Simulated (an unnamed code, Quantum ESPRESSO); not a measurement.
# CaSb: vibrational entropy S against temperature, fitted and tested on a withheld row

The structure was built from a prototype and need not be the compound's stable phase.

System: CaSb, 1 Ca and 1 Sb in the cell, space group Pm-3m. Cell as run: a = 3.879, b = 3.879, c = 3.879 Å, angles 90.0, 90.0, 90.0°, 2 atoms.

Method: DFT PBE, scalar-relativistic, plane waves, SPMS norm-conserving pseudopotentials (Quantum ESPRESSO 7.5). Settings shared by all rows: cutoff 60 Ry, 8×8×8 k-mesh, Methfessel-Paxton occupations, smearing width 0.02 Ry, 2×2×2 q-mesh, acoustic sum rule “simple”, DOS mesh 12×12×12. These are harmonic frequencies at zero temperature: anharmonic shifts and linewidths and thermal expansion are left out. Spin-orbit coupling is left out, which can matter for the heavy elements here. The runs are without spin polarisation, although the cell has an odd electron count or an open d or f shell, so a magnetic state was not tested. The q mesh stands for a supercell only 7.8 Å across, so branches between the solved wavevectors are rough.

Harmonic thermodynamic functions per atom, summed over the density of states scaled to three modes an atom; melting is ignored.

Results; the value marked ? is withheld:

| temperature (K) | vibrational entropy S (J/mol-atom/K) |
| --- | --- |
| 0 | 0.00 |
| 50 | 7.38 |
| 100 | 19.19 |
| 200 | 34.69 |
| 300 | 44.45 |
| 400 | 51.50 |
| 500 | 57.00 |
| 600 | ? |
| 700 | 65.35 |
| 800 | 68.67 |
| 900 | 71.59 |
| 1000 | 74.22 |

**Question.** Fit the rows given and predict the vibrational entropy S at temperature = 600 K.

**Law.** At high temperature the harmonic entropy is S = 3R [ln(T/θ₀) + 1] + b/T², with kθ₀ the geometric mean of ħω, so S − 3R ln T is a straight line in 1/T² (3R = 24.943 J/(mol K), T in K). Only rows from 300 K up are used. In symbols, S − 3R ln T = c0 + c1 (10⁴/T²), with vibrational entropy S in J/mol-atom/K.

**Fit.** Least squares on 7 rows: the means are 0.0388556 for 10⁴/T² and -98.0105 for S − 3R ln T; the sums about the means are Sxx = 0.00819644 and Sxy = 0.0213425. So c1 = Sxy/Sxx = 2.6039 and c0 = -98.0105 − c1 × 0.0388556 = -98.1117.

| temperature (K) | 10⁴/T² | S − 3R ln T | computed | fit | computed − fit |
| --- | --- | --- | --- | --- | --- |
| 300 | 0.11111 | -97.8217 | 44.45 | 44.449 | 0.001 |
| 400 | 0.0625 | -97.9475 | 51.50 | 51.499 | 0.001 |
| 500 | 0.04 | -98.0135 | 57.00 | 57.006 | -0.006 |
| 700 | 0.020408 | -98.0562 | 65.35 | 65.348 | 0.002 |
| 800 | 0.015625 | -98.0669 | 68.67 | 68.666 | 0.004 |
| 900 | 0.012346 | -98.0849 | 71.59 | 71.595 | -0.005 |
| 1000 | 0.01 | -98.0829 | 74.22 | 74.217 | 0.003 |

The intercept is 3R (1 − ln θ₀), so θ₀ = exp(1 − c0/3R) = 139 K, or 96.5 cm⁻¹.

**Prediction.** At temperature = 600 K, 10⁴/T² = 0.027778, the fit gives S − 3R ln T = -98.0394, so the law predicts 61.522 J/mol-atom/K. The computed value is 61.52 J/mol-atom/K, within one unit of its last digit of the prediction. The row lies between fitted rows, so this is an interpolation.

Measured cost of this study's runs, whether or not they are used above (PBE, CaSb, 2 atoms, k-mesh 8×8×8, cutoff 60 Ry), on shared hosts:

| program | run | q-mesh | hardware | wall time |
| --- | --- | --- | --- | --- |
| Quantum ESPRESSO's pw.x | SCF | – | 4 MPI ranks of Arm Neoverse V1 | 11 s |
| Quantum ESPRESSO's ph.x | phonons by linear response | 2×2×2 | 4 MPI ranks of Arm Neoverse V1 | 14 min |
| Quantum ESPRESSO's matdyn.x | phonon density of states | 2×2×2 | 1 thread of Arm Neoverse V1 | 2.9 s |

Each time is that of one step. Some steps read the files of earlier runs, which need not all be listed here.

[Hosts, paths, dates, database ids (printed as entryN), source tags and the programs' standing remarks are cut or masked in the printed files.]
